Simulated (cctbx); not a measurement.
# Resonant diffraction in Sm4MgTe7

Space group P6_3 (no. 173), a = 10.0720 Å, b = 10.0720 Å, c = 7.3150 Å, α = 90.00°, β = 90.00°, γ = 120.00°.

| atom | mult. | x | y | z | Ueq (Å²) |
| --- | --- | --- | --- | --- | --- |
| Sm1 | 2 | 2/3 | 1/3 | 0.6863 | 0.0227 |
| Sm2 | 6 | 0.3716 | 0.2155 | 0.2317 | 0.0227 |
| Te1 | 2 | 2/3 | 1/3 | 0.0777 | 0.0163 |
| Te2 | 6 | 0.5115 | 0.0719 | 0.4568 | 0.0200 |
| Te3 | 6 | 0.2528 | 0.1492 | 0.8098 | 0.0252 |
| Mg1 | 2 | 0 | 0 | 0.3314 | 0.0294 |

This is a model crystal, built by substitution and not relaxed, with assumed displacement parameters.

Calculated with cctbx: free-atom f′ and f″ from the Sasaki tables, no fine structure; amplitudes in electrons.

| E (eV) | F 0 0 2 | F 1 1 0 | F 0 1 1 | F 2 1 1 |
| --- | --- | --- | --- | --- |
| 6116 | 252.1 | 24.7 | 55.5 | 237.4 |
| 6466 | 246.6 | 24.2 | 54.2 | 240.0 |
| 6596 | 241.0 | 24.0 | 53.1 | 240.6 |
| 6656 | 235.4 | 23.7 | 52.1 | 240.8 |
| 6686 | 230.5 | 23.4 | 51.1 | 240.9 |
| 6701 | 225.8 | 23.2 | 50.1 | 240.9 |
| 6708 | 221.9 | 23.0 | 49.3 | 240.9 |
| 6712 | 218.2 | 22.8 | 48.3 | 240.8 |
| 6720 | 267.6 | 22.7 | 46.6 | 248.5 |
| 6724 | 271.2 | 23.0 | 47.8 | 248.6 |
| 6731 | 274.7 | 23.2 | 48.8 | 248.7 |
| 6746 | 278.9 | 23.5 | 49.9 | 248.8 |
| 6776 | 283.2 | 23.7 | 51.0 | 249.0 |
| 6866 | 288.8 | 24.0 | 52.3 | 249.3 |
| 7116 | 291.6 | 24.2 | 53.2 | 249.8 |

**Question.** Which edge is crossed, and why do the reflections move as they do?

The L3 edge of Sm. The edge is at 6716 eV. f′ of Sm falls from -11.8 e at 6596 eV to -19.1 e at 4 eV below it, and f″ steps from 3.60 to 10.63 e across it. Over that approach |F| changes by -9 % (0 0 2), -5 % (1 1 0), -9 % (0 1 1) and +0 % (2 1 1): a reflection falls where Sm scatters in phase with the total and rises where it scatters against it; it hardly moves where the Sm term is small or cancels by symmetry or lies in quadrature to the total. The f″ term interferes with the normal scattering with opposite sign for the two Friedel mates. The largest Friedel difference in the scan is 23.2 % of the mean (0 0 2, at 6116 eV).

Run time: 0.53 s on 1 thread of Arm Neoverse N1, shared host (cctbx, resonant scattering, Sm4MgTe7).
